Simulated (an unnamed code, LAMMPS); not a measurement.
# Liquid dimethyl carbonate at 340 K (96 atoms): cost and accuracy of settings, part 4 of 4

One fixed geometry of liquid dimethyl carbonate at 340 K (96 atoms) is solved on a ladder of settings. A setting counts as converged where the r.m.s. difference of forces stays under 1 % of the r.m.s. force.

unnamed code; Kohn-Sham DFT, PBE+D4, PAW (set soft_2), plane waves.

The cell: 24 C, 24 O and 48 H. The network of contacts between molecules at the start is that of the classical potential that made the cell. The density was typed from a rule of thumb and may lie off the real one at this temperature. Only the Γ point is sampled, in a cell whose shortest periodic width is 10 Å.

So far. Step 10 (Functional PBE0+D4): Forces differ from the reference by 341 meV/Å r.m.s., 35 % of their size; the pressure by -2.9 GPa and the gap by +2.4 eV. It took 1.8 min and 17 cycles; the reference's time can't be set against it, since the two runs asked for unlike analyses. Step 11 (Cutoff 200 eV): Forces differ from the reference by 986 meV/Å r.m.s., 102 % of their size, far over a tolerance of 1 %; the energy by +2234 meV/atom, the pressure by +1.0 GPa and the gap by -0.15 eV.

### 12. Functional RPBE+D4

This functional strengthens the gradient correction of exchange, which tends to weaken binding against PBE. Besides, the parameters of the dispersion term change with the functional.

This step: Kohn-Sham DFT, RPBE+D4, PAW (set soft_2), plane waves (unnamed code).

Input file input.yaml:

```yaml
crystal:
  lattice:
    - [10.37986, 0.0, 0.0]
    - [0.0, 10.37986, 0.0]
    - [0.0, 0.0, 10.37986]
  atoms:
    [... the 96 atom lines of step 3 ...]
kpoints:
  mp_grid: { grid: [1, 1, 1] }
hamiltonian:
  xc: rpbe
  dispersion: d4
scf:
  occupations: { method: fermi_dirac, width: 0.05 }
output:
  forces: true
  stress: true
  populations: intrinsic
  dos:
    method: { smearing: { sigma: 0.08 } }
    de: 0.1
    projected: { site_lists: { C: [C], H: [H], O: [O] } }
  eigenvalues: true
```

Started as:

```console
$ dft run input.yaml --threads 4 --pin off --max-ram 8192MiB --backend cpu --events-out ev --progress --plain --runs-dir out
```

Numbers of over 12 decimals in the logs are rounded to 6 here.

What it wrote:

```text
[...]
Crystal: 96 atoms, lattice volume = 1118.342 Å³
Basis set: ecut = 420 eV, 21879 PW (Γ), exchange–correlation on 144×144×144 points (8 copies of the dense FFT grid, shifted against one another)
Bands: 240, of which v1, the nominal top of the filled ones, is band 144 counted from 1 (143 counted from 0)
Symmetry: 1 space group operations
[...]
k-points: 1
[...]
SCF iter   1: F=—  HF=-20484.301819 eV  |F-HF|=—  |Δ(HF+E_count)|=         —  Δρ=5.59e-3  dr2=3.16e-1  ethr=1.77e-3  ⟨swp⟩=6.0  Hψ=1086  notcnv=0  defer=13
[...]
SCF iter   9: F=—  HF=-20484.252211 eV  |F-HF|=—  |Δ(HF+E_count)|=   7.03e-7  Δρ=3.67e-6  dr2=1.47e-7  ethr=9.09e-10  ⟨swp⟩=2.0  Hψ=290  notcnv=0  defer=87
SCF iter  10: F=-20484.252211 eV  HF=-20484.252211 eV  |F-HF|=4.75e-8  |Δ(HF+E_count)|=   7.77e-8  Δρ=2.20e-6  dr2=4.68e-8  ethr=3.47e-11  ⟨swp⟩=14.0  Hψ=1463  notcnv=0
SCF 1 converged in 10 iterations: F = -20484.252211 eV  dr2 = 4.68e-8
[...]
SCF converged after 10 iterations
Free energy (F): -20484.252211 eV
[...]
Internal energy: -20484.252211 eV  (E = F + TS)
E sigma→0 (E₀):  -20484.252211 eV
Fermi energy:    0.906560 eV
[...]
Σ components = -20484.252211   (vs F -20484.252211, Δ=0.00e0)
--- Forces (eV/Å), atoms counted from 1 ---
  atom   1  C      0.14250385     0.51745396     1.39104148
  atom   2  O     -0.79730374     0.84727712    -1.18531181
  atom   3  C      1.67492598    -0.50751477     1.62991527
  atom   4  O     -0.95054643    -1.35538914    -0.89126429
[...]
atom  96  H      1.35616541    -1.96407593     0.02969114
  max |Σ_I F_I| component: 2.30e-4 eV/Å
--- Stress (GPa, compression-positive) ---
        0.108101       0.180539       0.642938
        0.180540       1.102799      -1.015296
        0.642939      -1.015295       0.378073
  P = ⅓ Tr σ = 0.5297 GPa (5.297 kbar)
--- Band table (eV) ---
[...]
--- intrinsic populations: 96 sites ---
  site symbol       q [e]
     0      C      4.2939
     1      O      6.3293
     2      C      3.3435
[...]
95      H      0.7961
  spilling = 0.000000 (of n_electrons = 288.000000)
```

It took 9.9 s on 4 threads of Arm Neoverse V2, shared host; peak memory 1.1 GiB; 37 s of CPU time.

Forces differ from the reference by 96 meV/Å r.m.s., 9.9 % of their size; the pressure by +0.72 GPa and the gap by +0.024 eV.

### 13. Changed: scf.eigensolver.kind = "davidson"

Changed here: scf.eigensolver.kind = "davidson".

This step: Kohn-Sham DFT, PBE+D4, PAW (set soft_2), plane waves (unnamed code).

input.yaml, the sections that differ from step 12:

```yaml
hamiltonian:
  xc: pbe
  dispersion: d4
scf:
  occupations: { method: fermi_dirac, width: 0.05 }
  eigensolver: { kind: davidson }
output:
  forces: true
  stress: true
  populations: true
  dos:
    method: { smearing: { sigma: 0.1 } }
    de: 0.1
    projected: { site_lists: { C: [C], H: [H], O: [O] } }
  eigenvalues: true
# crystal, kpoints: as in step 12
```

What it wrote:

```text
[...]
Crystal: 96 atoms, lattice volume = 1118.342 Å³
Basis set: ecut = 420 eV, 21879 PW (Γ), exchange–correlation on 144×144×144 points (8 copies of the dense FFT grid, shifted against one another)
Bands: 240, of which v1, the nominal top of the filled ones, is band 144 counted from 1 (143 counted from 0)
Symmetry: 1 space group operations
[...]
k-points: 1
[...]
SCF iter   1: F=—  HF=-20396.353594 eV  |F-HF|=—  |Δ(HF+E_count)|=         —  Δρ=4.60e-3  dr2=2.40e-1  ethr=1.77e-3  ⟨swp⟩=14.0  Hψ=1291  notcnv=0
[...]
SCF iter   9: F=—  HF=-20396.330160 eV  |F-HF|=—  |Δ(HF+E_count)|=   1.63e-7  Δρ=4.26e-6  dr2=1.82e-7  ethr=6.46e-10  ⟨swp⟩=4.0  Hψ=428  notcnv=0
SCF iter  10: F=-20396.330160 eV  HF=-20396.330160 eV  |F-HF|=1.35e-8  |Δ(HF+E_count)|=   1.44e-8  Δρ=1.95e-6  dr2=3.75e-8  ethr=6.32e-11  ⟨swp⟩=4.0  Hψ=446  notcnv=0
SCF 1 converged in 10 iterations: F = -20396.330160 eV  dr2 = 3.75e-8
[...]
SCF converged after 10 iterations
Free energy (F): -20396.330160 eV
[...]
Internal energy: -20396.330160 eV  (E = F + TS)
E sigma→0 (E₀):  -20396.330160 eV
Fermi energy:    0.766898 eV
[...]
Σ components = -20396.330160   (vs F -20396.330160, Δ=0.00e0)
--- Forces (eV/Å), atoms counted from 1 ---
  atom   1  C     -0.01364935     0.52473759     1.21932033
  atom   2  O     -0.71497348     1.10207416    -1.07873833
  atom   3  C      1.64269961    -0.56799970     1.60607256
  atom   4  O     -1.03768114    -1.52986594    -0.98844093
[...]
atom  96  H      1.38480003    -1.97537697     0.04917099
  max |Σ_I F_I| component: 1.52e-4 eV/Å
--- Stress (GPa, compression-positive) ---
       -0.681809       0.169476       0.659709
        0.169477       0.351815      -1.254918
        0.659710      -1.254917      -0.253319
  P = ⅓ Tr σ = -0.1944 GPa (-1.944 kbar)
--- Band table (eV) ---
[...]
--- Löwdin populations: 96 sites ---
  site symbol       q [e]
     0      C      4.2193
     1      O      6.2676
     2      C      3.3019
[...]
95      H      0.7771
  spilling = 0.013954 (of n_electrons = 288.000000)
```

Run time: 15 s. Hardware: 4 threads; peak memory 1.2 GiB.

Forces differ from the reference by 0.007 meV/Å r.m.s., 7.0e-4 % of their size, well within a tolerance of 1 %. It took 15 s and 10 cycles; the reference's time can't be set against it, since the two runs asked for unlike analyses.

Runs without a result: support functions high (refused); support functions high (refused).

### 14. The ladder side by side

Each row is set against the plane-wave reference (Kohn-Sham DFT, PBE+D4, PAW (set soft_2), plane waves; r.m.s. force component 0.971 eV/Å). Energies are set beside the reference only for runs with its functional, potentials and electron count. The program adds a Pulay correction for the finite basis to its stress, so pressure follows the cutoff otherwise than in a code without one. Times are for 4 threads of Arm Neoverse V2, shared host. The reference's time includes ELF and grids, which some other runs skip.

```tsv
run	Δ force, r.m.s. (meV/Å)	share of r.m.s. force (%)	Δ energy (meV/atom)	Δ pressure (GPa)	Δ gap (eV)	cycles	time	host memory (GiB)
reference	-	-	-	-	-	10	10 s	1.1
charge +1 (smearing 0.025 eV, spin polarised)	122	12.6	-	-	-	50	48 s	1.7
own harder PAW set (930 eV)	10.5	1.08	-	0.0181	0.0046	13	32 s	3.4
dispersion D3(BJ)	4.94	0.509	-	-0.0247	0	10	8.5 s	1.1
cutoff 500 eV	4.11	0.423	-3.15	-0.0186	6.0e-4	10	12 s	1.4
functional PBE0+D4	341	35.1	-	-2.94	2.42	17	1.8 min	2.2
cutoff 200 eV	986	102	2234	1.02	-0.149	11	5.2 s	0.52
functional RPBE+D4	95.7	9.85	-	0.724	0.0237	10	9.9 s	1.1
scf.eigensolver.kind = "davidson"	0.007	7.0e-4	0	0	-1.0e-4	10	15 s	1.2
```

### 15. The reference in detail

With the settings judged, the reference run is read for its physics.

Neighbours are counted within 1.34 Å (H-C), 1.73 Å (C-O).

Length of the force by element and coordination:

```tsv
element	coordination	atoms	mean length of the force (eV/Å)	spread	least	most
C	all	24	2.10	0.937	0.530	4.54
C	3	8	1.90	0.91	0.530	3.16
C	4	16	2.21	0.932	1.02	4.54
H	all	48	1.01	0.566	0.0673	2.62
O	all	24	1.67	0.746	0.167	2.84
O	1	8	1.45	0.794	0.167	2.76
O	2	16	1.78	0.694	0.754	2.84
```

Löwdin charges by element and coordination (they lack the spilled electrons, 0.042 e an atom on average):

```tsv
element	coordination	atoms	mean charge (e)	spread	least	most
C	all	24	0.0832	0.433	-0.251	0.699
C	3	8	0.696	0.0039	0.686	0.699
C	4	16	-0.223	0.0141	-0.251	-0.189
H	all	48	0.203	0.0152	0.171	0.233
O	all	24	-0.321	0.0709	-0.444	-0.255
O	1	8	-0.420	0.0206	-0.444	-0.374
O	2	16	-0.272	0.0094	-0.289	-0.255
```

States in the cell by windows of 1 eV, zero at the Fermi level; the larger projections on atomic orbitals stand beside the total:

```tsv
from (eV)	to (eV)	total	O p	C p	H s
-10	-9	16.0	7.3	6.0	1.3
-9	-8	30.0	14.9	9.3	2.3
-8	-7	24.7	8.1	10.4	4.8
-7	-6	26.5	10.6	10.2	4.3
-6	-5	24.9	8.3	10.3	5.2
-5	-4	21.8	8.8	6.5	4.9
-4	-3	37.6	31.1	2.5	3.5
-3	-2	10.4	8.8	0.7	0.7
-2	2	0.0	0.0	0.0	0.0
2	3	4.7	1.1	1.5	0.9
3	4	24.1	5.8	9.3	2.8
4	5	19.1	0.9	3.9	4.6
```

Between -25 and -10 eV lie 96 more states.

The levels nearest the highest filled one (over half full), pooled over k-points and spins:

```tsv
level less the highest filled one (eV)	occupation
-0.236	2
-0.160	2
-0.118	2
-0.0615	2
-0.047	2
0	2
5.50	0
5.77	0
5.79	0
5.89	0
5.94	0
6.02	0
```

Electrostatic potential energy in the ac plane at fractional y = 0.316, with atoms of C and O and H within 0.2 Å of it. With pseudopotentials it is smooth inside the atoms' cores, unlike the true potential.

Ten even steps from '_' (-31 eV) to '@' (5 eV), each cell a mean:
```
@@@@@@@@@@@@@@@@@@@@@@@@@@@@@@@@@@@@@@@@@@@@@@@@@@@@@@@@@@
@@@@@@@@@@@@@@@@@@@@@@@@@@@@@@@@@@@@@@@@@@@@@@@@@@@@@@@@@@
@@@@@@@@@@@@@@@@@@@@@@@@@@%%@@@@@@@@@@@@@@@@@@@@@@@@%%##%%
@@@@@@@@@@@@@@@@@@@@@@%%##++**%%@@@@@@@@@@@@@@@@@@%%--..**
@@@@@@@@@@@@@@@@@@@@@@##::____==%%@@@@@@@@@@@@@@%%##--::##
@@@@@@@@@@@@@@@@@@@@%%**..____--%%@@@@@@@@@@@@%%%%**==**%%
@@@@@@@@@@@@@@@@@@++____::----##%%@@@@@@@@@@%%%%%%##**##%%
@@@@@@@@@@@@@@@@@@::____::##%%@@@@@@@@@@@@@@@@%%%%%%%%%%%%
@@@@@@@@@@@@@@@@@@**::::**@@@@@@@@@@@@@@@@@@@@@@@@@@@@@@@@
@@@@@@@@@@@@@@@@@@@@@@@@@@@@@@@@@@@@@@@@@@@@@@@@@@@@@@@@@@
@@@@@@@@@@@@@@@@@@@@@@@@@@@@@@@@@@@@@@@@@@@@@@@@@@@@@@@@@@
@@@@@@@@@@@@@@@@@@@@@@@@@@@@@@@@@@@@@@@@@@@@@@@@@@@@@@@@@@
@@@@@@@@@@@@@@@@@@@@@@@@@@@@@@@@@@@@@@@@@@@@@@@@@@@@@@@@@@
@@@@@@@@@@@@@@@@@@@@@@@@@@@@@@@@@@@@@@@@@@@@@@@@@@@@%%##%%
@@@@@@@@@@@@@@@@@@@@@@@@@@@@@@@@@@@@@@@@@@@@@@@@@@%%++..++
@@@@@@@@@@@@@@####%%@@@@@@%%@@@@@@@@@@@@@@@@%%%%%%**==::**
@@@@@@@@@@@@%%==--++++**==--%%@@@@@@@@@@@@%%####**::..++%%
@@@@@@@@@@@@@@##--____......%%@@@@@@@@@@@@@@%%%%##==::++%%
@@@@@@@@@@@@@@%%--____..**%%@@@@@@@@@@@@@@@@@@@@%%**..--%%
@@@@@@@@@@@@@@%%**--::++%%@@@@@@@@@@@@@@@@@@@@@@@@##==++%%
@@@@@@@@@@@@@@@@%%####%%@@@@@@@@@@@@@@@@@@@@@@@@@@@@@@@@@@
@@@@@@@@@@@@@@@@@@@@@@@@@@@@@@@@@@@@@@@@@@@@@@@@@@@@@@@@@@
@@@@@@@@@@@@@@@@@@@@@@@@@@@@@@@@@@@@@@@@@@@@@@@@@@@@@@@@@@
@@@@@@@@@@@@@@@@@@@@@@@@@@@@@@@@@@@@@@@@@@@@@@@@@@@@@@@@@@
```
Columns run along a (10.4 Å; values clipped at the 3rd and 97th percentile), rows up along c (10.4 Å). Atoms in or near the plane, at fractional coordinates: C at (0.47, 0.78), O at (0.37, 0.68), H at (0.93, 0.83), H at (0.91, 0.21), H at (0.94, 0.37), C at (0.34, 0.23), H at (0.44, 0.28).

Valence density in the ac plane at fractional y = 0.316, with atoms of C and O and H within 0.2 Å of it. It is the smooth field of the valence electrons, not physical close to the nuclei.

Ten steps, logarithmic in the rise over the least value, from '0' (0.0 e/Å³) to '9' (5.9 e/Å³), each cell a mean:
```
00000000000000000000000000000
00000000000111100000000000010
10110000001233310000000012332
21000000001356532100000124664
21000000012467754210001235664
20000000235567764310012345554
21000001368876554210012344443
21000001479975322100001223333
10000001368863100000000011122
00000001134431000000000000000
00000011111110000000000000000
00000000000000000000000000000
00000000000000000000000000010
10000000000000000000011111332
20000001111000000000123223565
20000023433222100001345445665
20000135665565210001355556664
10000135677776310001234346663
11122124677654200000011235763
11344223466532000000000124542
12344322355421000000000011221
01233222334310000000000000000
00111111122110000000000000000
00000000000000000000000000000
```
Columns run along a (10.4 Å), rows up along c (10.4 Å). Atoms in or near the plane, at fractional coordinates: C at (0.47, 0.78), O at (0.37, 0.68), H at (0.93, 0.83), H at (0.91, 0.21), H at (0.94, 0.37), C at (0.34, 0.23), H at (0.44, 0.28).

Mean Löwdin charges: C +0.08, H +0.20, O -0.32 e (they miss 1.4 % of the electrons, so they add up to more than the cell's charge). The largest share in the top eV of filled states is O p (84 % of the projected weight), and in the lowest eV of empty states C p (47 % of the projected weight).

### 16. Distances and neighbours

These statistics describe the geometry on which the runs were made.

Density 1.07 g/cm³, 11.65 Å³ an atom.

Pair distribution functions g(r), in bins of 0.2 Å:

```tsv
r (Å)	total	H-H	H-C	H-O	C-C	C-O	O-O
1.00	2.46	0.00	9.80	0.00	0.00	0.00	0.00
1.20	1.96	0.00	5.70	0.00	0.00	4.25	0.00
1.40	1.58	0.00	0.00	0.00	0.00	12.55	0.00
1.60	0.03	0.14	0.00	0.00	0.00	0.00	0.00
1.80	1.41	5.65	0.00	0.00	0.00	0.00	0.00
2.00	0.82	0.20	0.00	3.08	0.00	0.00	0.00
2.20	0.80	0.39	0.00	1.49	1.56	0.00	3.72
2.40	0.87	0.33	0.72	0.75	3.06	0.13	3.38
2.60	0.66	0.40	0.63	1.03	0.00	1.13	0.00
2.80	0.64	0.44	0.45	1.31	0.00	0.70	0.00
3.00	0.46	0.56	0.55	0.64	0.00	0.17	0.00
3.20	0.87	0.78	1.19	0.87	0.00	0.98	0.58
3.40	0.77	0.81	0.97	0.70	0.14	0.65	0.93
3.60	1.00	0.97	1.26	1.01	0.36	1.14	0.35
3.80	1.10	1.29	0.91	1.36	1.16	0.65	1.05
4.00	1.07	1.03	1.00	1.28	1.17	1.11	0.58
4.20	1.12	0.89	1.31	1.31	1.48	0.83	0.78
4.40	1.14	1.16	1.29	0.99	1.68	1.03	0.72
4.60	1.17	1.17	1.31	0.99	1.97	0.98	1.03
4.80	1.15	1.29	1.25	1.15	1.01	0.77	1.07
5.00	1.14	1.03	1.21	1.17	1.06	1.33	0.92
```

Bonds by pair of elements; cutoffs follow the first minimum of g(r), held within bounds set by covalent radii, and pairs that aren't listed don't count as bonded:

```tsv
pair A-B	cutoff (Å)	bonds	mean length (Å)	spread (Å)	shortest (Å)	B about A	A about B
H-C	1.34	48	1.09	0.033	1.03	1	2
C-O	1.73	40	1.37	0.081	1.19	1.67	1.67
```

How many atoms have how many bonded neighbours:

```tsv
element	mean	1	2	3	4
C	3.67	0	0	8	16
H	1	48	0	0	0
O	1.67	8	16	0	0
```

Counting bonds as in the table, 67 % of C atoms have 4, all H atoms have 1 and 67 % of O atoms have 2 bonded neighbours.

A closer look about H19, picked at random: 10 atoms, nearest first, numbered in the order of the input, with positions taken from that point.

```tsv
atom	x	y	z	distance (Å)	bonds	Löwdin charge (e)	Fx	Fy	Fz (eV/Å)
H19	0.00	0.00	0.00	0.00	1	0.20	0.23	0.23	-0.15
C13	-0.22	1.08	-0.16	1.11	4	-0.24	-1.17	-2.84	-0.36
H21	-0.89	1.11	-1.00	1.74	1	0.21	-0.17	0.34	-0.92
H20	0.67	1.58	-0.31	1.74	1	0.22	1.55	1.37	-0.21
O14	-0.93	1.42	0.99	1.96	2	-0.28	-1.50	1.85	1.26
C15	-1.92	2.39	0.85	3.18	3	0.70	1.48	-2.63	0.94
H8	-2.52	-0.92	-1.70	3.18	1	0.19	0.49	0.00	-0.23
O53	0.97	-0.82	2.99	3.25	2	-0.28	-1.34	1.65	1.09
H35	0.55	-3.21	-0.32	3.27	1	0.20	-0.35	0.36	-0.35
H9	-1.15	-0.94	-2.92	3.27	1	0.18	-0.39	0.28	-0.20
```

The column of bonds counts only the pairs H-C within 1.34 Å, C-O within 1.73 Å; other neighbours, such as metal atoms beside each other in a compound, aren't counted, and periodic images can show an atom twice.

### 17. Results

```json
{
  "free energy per atom": "-212.4618 eV/atom",
  "pressure": "-0.1944 GPa",
  "r.m.s. force component": "0.971 eV/Å",
  "gap (highest filled to lowest empty level)": "5.499 eV",
  "wall time of the 9 DFT runs": "4.1 min"
}
```

In words: Tightening the reference moves its forces by 0.42 % with a cutoff of 500 eV, within the tolerance. No finished run tests a denser k-mesh on its own, so convergence there is open. Of the other numerical variants, scf.eigensolver.kind = "davidson" (7.0e-4 %) stays within 1 % of the reference; cutoff 200 eV (102 %) lies over 1 %. Among the changes of functional, dispersion, potentials or spin set against this reference, functional PBE0+D4 moves the forces most, by 341 meV/Å r.m.s. (35 %). The gap changes by +2.42 eV with PBE0 (besides, the parameters of the dispersion term change with the functional).

In the run with charge +1 (smearing 0.025 eV, spin polarised): the cell holds a total moment of 0.962 μB. In the reference run: between filled and empty levels lie 5.50 eV (at Γ alone); a semilocal functional tends to put such gaps too low. In a disordered cell it changes from sample to sample and from frame to frame. Counting bonds as in the table, 67 % of C atoms have 4, all H atoms have 1 and 67 % of O atoms have 2 bonded neighbours.

What to keep in mind: In the spin-polarised runs the search for a state of lower energy was switched off. The force components of 0.97 eV/Å r.m.s. reflect the temperature of the frame as well as the gap between the generating potential and DFT, above all in bond lengths inside molecules. The pressure of a single frame lacks the kinetic term. Charged cells carry a uniform neutralising background, with no correction for images.

[Logs are printed without paths, hosts, clocks, repeated set-up lines and the standing remarks that a program may print on its own settings, such as how far it seeks lower states.]

[Hosts, paths, dates, database ids (printed as entryN), source tags and the programs' standing remarks are cut or masked in the printed files.]
